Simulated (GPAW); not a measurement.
**1T-PtSSe monolayer: work function by functional and basis**

Aim: the work function of both faces of 1T-PtSSe monolayer, and its spread over functionals and bases. Where a layer proves gapped, the work function hangs on where the smearing puts the Fermi level, and the band edges take its place.

Main program and level: GPAW 26.7.0; GPAW, PAW setups; layer in a repeated cell with vacuum, relaxation of atoms and in-plane cell, in the first sound run; inputs show where later runs differ.

### 1. Starting point

The cell holds 3 atoms: 1 Se, 1 Pt and 1 S. Cell: a = 3.660 Å, b = 3.660 Å, c = 18.122 Å, α = 90.0°, β = 90.0°, γ = 120.0°. Vacuum lies along c.

### 2. Relaxation

The atoms are relaxed first, since the surface dipole, and with it the work function, follows the positions of the outer layers.

Input file run.py:

```python
import json
import numpy as np
from ase import Atoms
from ase.filters import FrechetCellFilter
from ase.optimize import BFGS
from gpaw import GPAW, PW

slab = Atoms(
    ['Se', 'Pt', 'S'],
    positions=[
        [1.83000, 1.05655, 8.00000],
        [0.00000, 0.00000, 9.22798],
        [-0.00000, 2.11310, 10.12241]],
    cell=[[3.66, 0.0, 0.0], [-1.83, 3.16965, 0.0], [0.0, 0.0, 18.1224]],
    pbc=[True, True, True])

slab.calc = GPAW(mode=PW(600), xc='PBE', kpts={'size': (9, 9, 1), 'gamma': True},
                 occupations={'name': 'fermi-dirac', 'width': 0.05}, nbands='160%',
                 convergence={'density': 1e-05}, maxiter=200,
                 symmetry={'tolerance': 1e-3}, txt='slab.txt')
result = {}
# The in-plane cell is free; stress needs a cell that repeats along all three vectors
path = []
opt = BFGS(FrechetCellFilter(slab, mask=[1, 1, 0, 0, 0, 1]), maxstep=0.2)
opt.attach(lambda: path.append((slab.get_potential_energy(), slab.positions.tolist(), slab.get_forces().tolist())))
result['relaxed'] = bool(opt.run(fmax=0.02, steps=45))
result['path'] = path
result['cell'] = slab.cell.tolist()
print('in-plane lattice', slab.cell.cellpar().round(4)[[0, 1, 5]])
energy = slab.get_potential_energy()
fermi = slab.calc.get_fermi_level()
v = slab.calc.get_electrostatic_potential().mean((0, 1)) - fermi
n = slab.calc.get_pseudo_density().mean((0, 1))
L = slab.cell[2, 2]
z = np.arange(len(v)) * L / len(v)
low, high = slab.positions[:, 2].min(), slab.positions[:, 2].max()
below, above = np.interp([low - 5.8, high + 5.8], z, v)
slopes = [np.interp(x, z, np.gradient(v, z)) for x in (low - 5.8, high + 5.8)]
eps = np.array([[slab.calc.get_eigenvalues(k, s) for k in range(len(slab.calc.get_ibz_k_points()))]
                for s in range(slab.calc.get_number_of_spins())]) - fermi
top, bottom = eps[eps < 0].max(), eps[eps > 0].min()
dipole = slab.get_dipole_moment()[2]
print(f'energy {energy:.4f} eV, Fermi level {fermi:.4f} eV, dipole {dipole:.5f} e A')
print(f'potential 5.8 A off the faces, from the Fermi level: lower {below:.4f} eV, upper {above:.4f} eV')
print(f'slope of the potential there: lower {slopes[0]:.5f}, upper {slopes[1]:.5f} eV/A')
print(f'nearest levels on the mesh: {top:.4f} and {bottom:.4f} eV')
print('magnetic moment', round(slab.get_magnetic_moment(), 3))
result.update(energy=energy, fermi=fermi, dipole=dipole, below=below, above=above, slopes=slopes, edges=[top, bottom],
              z=z.tolist(), v=v.tolist(), n=n.tolist(), positions=slab.positions.tolist(),
              forces=slab.get_forces(apply_constraint=False).tolist(), moments=slab.get_magnetic_moments().tolist())
json.dump(result, open('result.json', 'w'))
```

Run with:

```console
$ OMP_NUM_THREADS=1 OPENBLAS_NUM_THREADS=1 python run.py
```

Output:

```text
Step          Energy          fmax
BFGS:    0      -14.430421        3.639005
BFGS:    1      -14.772911        2.383981
BFGS:    2      -15.011915        0.612218
BFGS:    3      -15.028139        0.397847
BFGS:    4      -15.042241        0.475521
BFGS:    5      -15.061831        0.485872
BFGS:    6      -15.078473        0.327526
BFGS:    7      -15.085651        0.128054
BFGS:    8      -15.086668        0.056568
BFGS:    9      -15.086775        0.034894
BFGS:   10      -15.086807        0.010488
in-plane lattice [  3.66   3.66 120.  ]
energy -15.0868 eV, Fermi level -1.6747 eV, dipole -0.06305 e A
potential 5.8 A off the faces, from the Fermi level: lower 5.1199 eV, upper 5.3361 eV
slope of the potential there: lower -0.05435, upper -0.05433 eV/A
nearest levels on the mesh: -0.7598 and 0.7286 eV
magnetic moment 0.0
```

Elapsed: 6.4 min, on 1 thread of Intel Xeon at 2.60GHz (Ice Lake), shared host; peak memory 0.35 GiB.

This step gave:

* dipole along the normal: -0.06305 e·Å
* levels nearest the Fermi level on the mesh: -0.7598, 0.7286 eV from the Fermi level

Table of electrostatic potential energy of an electron (without an applied field's), less the Fermi level, planar mean by z:

```csv
z (Å),"electrostatic potential energy of an electron (without an applied field's), less the Fermi level, planar mean (eV)"
0.0,5.23
0.5,5.20
1.0,5.18
1.5,5.15
2.0,5.12
2.5,5.09
3.0,5.07
3.5,5.04
4.0,5.01
4.5,4.98
5.0,4.95
5.5,4.88
6.0,4.69
6.5,3.96
7.0,0.931
7.5,-9.67
8.0,-14.8
8.5,-7.84
9.0,-14.3
9.5,-11.7
10.0,-9.53
10.5,-12.1
11.0,0.132
11.5,4.38
12.0,5.30
12.5,5.48
13.0,5.49
13.5,5.48
14.0,5.45
14.5,5.43
15.0,5.40
15.5,5.37
16.0,5.35
16.5,5.32
17.0,5.29
17.5,5.26
18.0,5.24
```

Table of pseudo valence density, planar mean by z:

z (Å), pseudo valence density, planar mean (e/Å³) and a bar:
```
      4.5       0.00 
      5.0       0.00 
      5.5       0.00 
      6.0       0.01 
      6.5       0.04 #
      7.0       0.17 ####
      7.5       0.30 #######
      8.0       0.31 #######
      8.5       0.57 #############
      9.0       1.30 ##############################
      9.5       0.98 #######################
     10.0       0.51 ############
     10.5       0.33 ########
     11.0       0.23 #####
     11.5       0.06 #
     12.0       0.01 
     12.5       0.00 
     13.0       0.00 
     13.5       0.00 
     14.0       0.00
```

The relaxation lowered the energy of the cell by 0.656 eV (energies extrapolated to zero smearing; the optimiser's log prints free energies). The largest force left on a free atom is 0.010 eV/Å.

### 3. Plane waves, PBE

With the geometry fixed, the planar mean of the potential gives the vacuum level on each side.

This step: GPAW, PAW setups; slab in vacuum (GPAW 26.7.0).

The cell differs from the one that the last finished run ended in (c 18.122 → 18.545 Å).

run.py: that of step 2 with these lines changed.

```diff
@@ -3,4 +3,2 @@
 from ase import Atoms
-from ase.filters import FrechetCellFilter
-from ase.optimize import BFGS
 from gpaw import GPAW, PW
@@ -10,21 +8,14 @@
     positions=[
-        [1.83000, 1.05655, 8.00000],
-        [0.00000, 0.00000, 9.22798],
-        [-0.00000, 2.11310, 10.12241]],
-    cell=[[3.66, 0.0, 0.0], [-1.83, 3.16965, 0.0], [0.0, 0.0, 18.1224]],
-    pbc=[True, True, True])
+        [1.83001, 1.05656, 8.00000],
+        [0.00000, 0.00000, 9.33855],
+        [-0.00000, 2.11311, 10.54500]],
+    cell=[[3.66002, 0.0, 0.0], [-1.83001, 3.16967, 0.0], [0.0, 0.0, 18.545]],
+    pbc=[True, True, False])
 
-slab.calc = GPAW(mode=PW(600), xc='PBE', kpts={'size': (9, 9, 1), 'gamma': True},
+slab.calc = GPAW(mode=PW(400), xc='PBE', kpts={'size': (9, 9, 1), 'gamma': True},
                  occupations={'name': 'fermi-dirac', 'width': 0.05}, nbands='160%',
                  convergence={'density': 1e-05}, maxiter=200,
+                 poissonsolver={'dipolelayer': 'xy'},
                  symmetry={'tolerance': 1e-3}, txt='slab.txt')
 result = {}
-# The in-plane cell is free; stress needs a cell that repeats along all three vectors
-path = []
-opt = BFGS(FrechetCellFilter(slab, mask=[1, 1, 0, 0, 0, 1]), maxstep=0.2)
-opt.attach(lambda: path.append((slab.get_potential_energy(), slab.positions.tolist(), slab.get_forces().tolist())))
-result['relaxed'] = bool(opt.run(fmax=0.02, steps=45))
-result['path'] = path
-result['cell'] = slab.cell.tolist()
-print('in-plane lattice', slab.cell.cellpar().round(4)[[0, 1, 5]])
 energy = slab.get_potential_energy()
```

Output:

```text
energy -15.0305 eV, Fermi level -1.7577 eV, dipole -0.04685 e A
potential 5.8 A off the faces, from the Fermi level: lower 4.8651 eV, upper 5.5981 eV
slope of the potential there: lower -0.00008, upper -0.00004 eV/A
nearest levels on the mesh: -0.7572 and 0.7273 eV
magnetic moment 0.0
```

Run time: 23 s. Hardware: 1 thread; peak memory 0.2 GiB.

Numbers from this step:

```
dipole along the normal                    : -0.04685 e·Å
levels nearest the Fermi level on the mesh : -0.7572, 0.7273 eV from the Fermi level
upper work function                        : 5.598 eV
lower work function                        : 4.865 eV
upper ionisation energy                    : 6.355 eV
```

The electrostatic potential energy of an electron (without an applied field's), less the Fermi level, planar mean by z:

```csv
z (Å),"electrostatic potential energy of an electron (without an applied field's), less the Fermi level, planar mean (eV)"
0,5.23
1,4.87
2,4.87
3,4.87
4,4.86
5,4.86
6,4.73
7,2.50
8,-16.5
9,-11.6
10,-8.37
11,-3.37
12,5.15
13,5.58
14,5.60
15,5.60
16,5.60
17,5.60
18,5.60
```

The pseudo valence density, planar mean by z:

```csv
z (Å),"pseudo valence density, planar mean (e/Å³)"
0.00,0
0.41,0
1.03,0
1.44,0
2.06,0
2.47,1.6e-6
2.88,2.4e-6
3.50,4.5e-6
3.92,1.6e-5
4.53,9.4e-5
4.95,2.9e-4
5.36,9.3e-4
5.98,0.00552
6.39,0.0186
7.01,0.109
7.42,0.270
7.83,0.245
8.45,0.488
8.86,0.716
9.48,1.36
9.89,0.660
10.51,0.351
10.92,0.320
11.33,0.162
11.95,0.0270
12.36,0.00743
12.98,0.00112
13.39,3.3e-4
13.81,9.8e-5
14.42,1.8e-5
14.84,6.2e-6
15.45,0
15.87,0
16.28,0
16.90,0
17.31,0
17.93,0
18.34,0
```

The layer is gapped, so the Fermi level lies somewhere inside the gap, set by smearing and numerics, and these work functions are no property of the material; the band edges below the vacuum level are. The potential is flat to 8.2e-5 eV/Å where it is read, so the vacuum is wide enough.

### 4. Self-consistent run: xc = "LDA"

The same geometry under LDA, to see how far the functional moves the levels against the vacuum.

run.py: that of step 3 with these lines changed.

```diff
@@ -14,3 +14,3 @@
 
-slab.calc = GPAW(mode=PW(400), xc='PBE', kpts={'size': (9, 9, 1), 'gamma': True},
+slab.calc = GPAW(mode=PW(400), xc='LDA', kpts={'size': (9, 9, 1), 'gamma': True},
                  occupations={'name': 'fermi-dirac', 'width': 0.05}, nbands='160%',
```

Output:

```text
energy -17.5971 eV, Fermi level -2.0226 eV, dipole -0.04443 e A
potential 5.8 A off the faces, from the Fermi level: lower 5.1373 eV, upper 5.8326 eV
slope of the potential there: lower -0.00008, upper -0.00004 eV/A
nearest levels on the mesh: -0.7204 and 0.6893 eV
magnetic moment 0.0
```

The job ended after 21 s (1 thread; peak memory 0.19 GiB).

Numbers from this step:

```
dipole along the normal                    : -0.04443 e·Å
levels nearest the Fermi level on the mesh : -0.7204, 0.6893 eV from the Fermi level
upper work function                        : 5.833 eV
lower work function                        : 5.137 eV
upper ionisation energy                    : 6.553 eV
```

Table of electrostatic potential energy of an electron (without an applied field's), less the Fermi level, planar mean by z:

```csv
z (Å),"electrostatic potential energy of an electron (without an applied field's), less the Fermi level, planar mean (eV)"
0.0,5.48
0.5,5.14
1.0,5.14
1.5,5.14
2.0,5.14
2.5,5.14
3.0,5.14
3.5,5.14
4.0,5.14
4.5,5.14
5.0,5.13
5.5,5.11
6.0,5.01
6.5,4.59
7.0,2.78
7.5,-4.38
8.0,-16.2
8.5,-8.27
9.0,-11.3
9.5,-14.0
10.0,-8.08
10.5,-13.8
11.0,-3.14
11.5,3.74
12.0,5.38
12.5,5.74
13.0,5.81
13.5,5.83
14.0,5.83
14.5,5.83
15.0,5.83
15.5,5.83
16.0,5.83
16.5,5.83
17.0,5.83
17.5,5.83
18.0,5.83
```

Pseudo valence density, planar mean against z:

```csv
z (Å),"pseudo valence density, planar mean (e/Å³)"
0.00,0
0.62,0
1.24,0
1.85,0
2.47,1.5e-6
3.09,0
3.71,9.6e-6
4.33,4.8e-5
5.15,5.1e-4
5.77,0.00302
6.39,0.0187
7.01,0.108
7.62,0.320
8.24,0.373
8.86,0.716
9.48,1.36
10.10,0.540
10.71,0.329
11.33,0.161
11.95,0.0273
12.57,0.00398
13.19,6.0e-4
14.01,5.2e-5
14.63,7.4e-6
15.25,2.2e-6
15.87,0
16.48,0
17.10,0
17.72,0
18.34,0
```

Force by atom:

```csv
atom,x (eV/Å),y (eV/Å),z (eV/Å),size
Se1,0.000,0.000,0.745,0.745
Pt2,0.000,0.000,-0.052,0.052
S3,0.000,0.000,-0.694,0.694
```

The highest filled level lies 0.720 eV under the Fermi level, so the ionisation energy from the upper face is 5.833 + 0.720 = 6.553 eV, against 6.355 eV in the base run.

### 5. Self-consistent run: xc = "vdW-DF2"

The same geometry under vdW-DF2, to see how far the functional moves the levels against the vacuum (the van der Waals functionals take revPBE setups).

run.py: that of step 4 with these lines changed.

```diff
@@ -14,3 +14,3 @@
 
-slab.calc = GPAW(mode=PW(400), xc='LDA', kpts={'size': (9, 9, 1), 'gamma': True},
+slab.calc = GPAW(mode=PW(400), xc='vdW-DF2', kpts={'size': (9, 9, 1), 'gamma': True},
                  occupations={'name': 'fermi-dirac', 'width': 0.05}, nbands='160%',
```

Output:

```text
energy -266.0849 eV, Fermi level -2.0622 eV, dipole -0.04828 e A
potential 5.8 A off the faces, from the Fermi level: lower 5.2783 eV, upper 6.0337 eV
slope of the potential there: lower -0.00018, upper -0.00001 eV/A
nearest levels on the mesh: -0.7723 and 0.7270 eV
magnetic moment 0.0
```

Run time: 33 s. Hardware: 1 thread; peak memory 0.35 GiB.

This step gave:

- dipole along the normal: -0.04828 e·Å
- levels nearest the Fermi level on the mesh: -0.7723, 0.7270 eV from the Fermi level
- upper work function: 6.034 eV
- lower work function: 5.278 eV
- upper ionisation energy: 6.806 eV

Electrostatic potential energy of an electron (without an applied field's), less the Fermi level, planar mean against z:

z (Å), electrostatic potential energy of an electron (without an applied field's), less the Fermi level, planar mean (eV) and a bar from the least value:
```
      0.0        5.7 #############################
      0.5        5.3 #############################
      1.0        5.3 #############################
      1.5        5.3 #############################
      2.0        5.3 #############################
      2.5        5.3 #############################
      3.0        5.3 #############################
      3.5        5.3 #############################
      4.0        5.3 #############################
      4.5        5.3 #############################
      5.0        5.3 #############################
      5.5        5.2 #############################
      6.0        5.1 #############################
      6.5        4.6 ############################
      7.0        2.7 ##########################
      7.5       -4.6 ################
      8.0      -16.6 
      8.5       -8.8 ##########
      9.0      -11.9 ######
      9.5      -14.5 ###
     10.0       -8.4 ###########
     10.5      -14.0 ###
     11.0       -3.2 ##################
     11.5        3.8 ###########################
     12.0        5.5 #############################
     12.5        5.9 ##############################
     13.0        6.0 ##############################
     13.5        6.0 ##############################
     14.0        6.0 ##############################
     14.5        6.0 ##############################
     15.0        6.0 ##############################
     15.5        6.0 ##############################
     16.0        6.0 ##############################
     16.5        6.0 ##############################
     17.0        6.0 ##############################
     17.5        6.0 ##############################
     18.0        6.0 ##############################
```

The highest filled level lies 0.772 eV under the Fermi level, so the ionisation energy from the upper face is 6.034 + 0.772 = 6.806 eV, against 6.355 eV in the base run.

### 6. Self-consistent run: xc = "revPBE"

The same geometry under revPBE, to see how far the functional moves the levels against the vacuum.

run.py: that of step 5 with these lines changed.

```diff
@@ -14,3 +14,3 @@
 
-slab.calc = GPAW(mode=PW(400), xc='vdW-DF2', kpts={'size': (9, 9, 1), 'gamma': True},
+slab.calc = GPAW(mode=PW(400), xc='revPBE', kpts={'size': (9, 9, 1), 'gamma': True},
                  occupations={'name': 'fermi-dirac', 'width': 0.05}, nbands='160%',
```

Output:

```text
energy -13.9899 eV, Fermi level -1.6601 eV, dipole -0.04754 e A
potential 5.8 A off the faces, from the Fermi level: lower 4.7543 eV, upper 5.4981 eV
slope of the potential there: lower -0.00009, upper -0.00004 eV/A
nearest levels on the mesh: -0.7711 and 0.7424 eV
magnetic moment 0.0
```

Elapsed: 24 s, on 1 thread; peak memory 0.2 GiB.

This step gave:

```yaml
dipole_along_the_normal: -0.04754 e·Å
levels_nearest_the_fermi_level_on_the_mesh: -0.7711, 0.7424 eV from the Fermi level
upper_work_function: 5.498 eV
lower_work_function: 4.754 eV
upper_ionisation_energy: 6.269 eV
```

Electrostatic potential energy of an electron (without an applied field's), less the Fermi level, planar mean against z:

```csv
z (Å),"electrostatic potential energy of an electron (without an applied field's), less the Fermi level, planar mean (eV)"
0.0,5.13
0.5,4.75
1.0,4.75
1.5,4.75
2.0,4.75
2.5,4.75
3.0,4.75
3.5,4.75
4.0,4.75
4.5,4.75
5.0,4.75
5.5,4.72
6.0,4.62
6.5,4.21
7.0,2.41
7.5,-4.78
8.0,-16.6
8.5,-8.71
9.0,-11.7
9.5,-14.4
10.0,-8.44
10.5,-14.2
11.0,-3.45
11.5,3.43
12.0,5.06
12.5,5.40
13.0,5.47
13.5,5.49
14.0,5.50
14.5,5.50
15.0,5.50
15.5,5.50
16.0,5.50
16.5,5.50
17.0,5.50
17.5,5.50
18.0,5.50
```

The highest filled level lies 0.771 eV under the Fermi level, so the ionisation energy from the upper face is 5.498 + 0.771 = 6.269 eV, against 6.355 eV in the base run.

### 7. Self-consistent run: xc = "RPBE"

The same geometry under RPBE, to see how far the functional moves the levels against the vacuum.

run.py: that of step 6 with these lines changed.

```diff
@@ -14,3 +14,3 @@
 
-slab.calc = GPAW(mode=PW(400), xc='revPBE', kpts={'size': (9, 9, 1), 'gamma': True},
+slab.calc = GPAW(mode=PW(400), xc='RPBE', kpts={'size': (9, 9, 1), 'gamma': True},
                  occupations={'name': 'fermi-dirac', 'width': 0.05}, nbands='160%',
```

Output:

```text
energy -13.8097 eV, Fermi level -1.6585 eV, dipole -0.04783 e A
potential 5.8 A off the faces, from the Fermi level: lower 4.7591 eV, upper 5.5074 eV
slope of the potential there: lower -0.00009, upper -0.00004 eV/A
nearest levels on the mesh: -0.7744 and 0.7452 eV
magnetic moment 0.0
```

Elapsed: 25 s, on 1 thread; peak memory 0.2 GiB.

This step gave:

```yaml
dipole_along_the_normal: -0.04783 e·Å
levels_nearest_the_fermi_level_on_the_mesh: -0.7744, 0.7452 eV from the Fermi level
upper_work_function: 5.507 eV
lower_work_function: 4.759 eV
upper_ionisation_energy: 6.282 eV
```

The electrostatic potential energy of an electron (without an applied field's), less the Fermi level, planar mean by z:

```csv
z (Å),"electrostatic potential energy of an electron (without an applied field's), less the Fermi level, planar mean (eV)"
0,5.13
1,4.76
2,4.76
3,4.76
4,4.76
5,4.75
6,4.62
7,2.39
8,-16.6
9,-11.7
10,-8.46
11,-3.47
12,5.05
13,5.48
14,5.51
15,5.51
16,5.51
17,5.51
18,5.51
```

The highest filled level lies 0.774 eV under the Fermi level, so the ionisation energy from the upper face is 5.507 + 0.774 = 6.282 eV, against 6.355 eV in the base run.

(Continued in part 2 of 2.)

[Logs are printed without paths, hosts, clocks, repeated set-up lines and the standing remarks that a program may print on its own settings, such as how far it seeks lower states.]

[Hosts, paths, dates, database ids (printed as entryN), source tags and the programs' standing remarks are cut or masked in the printed files.]
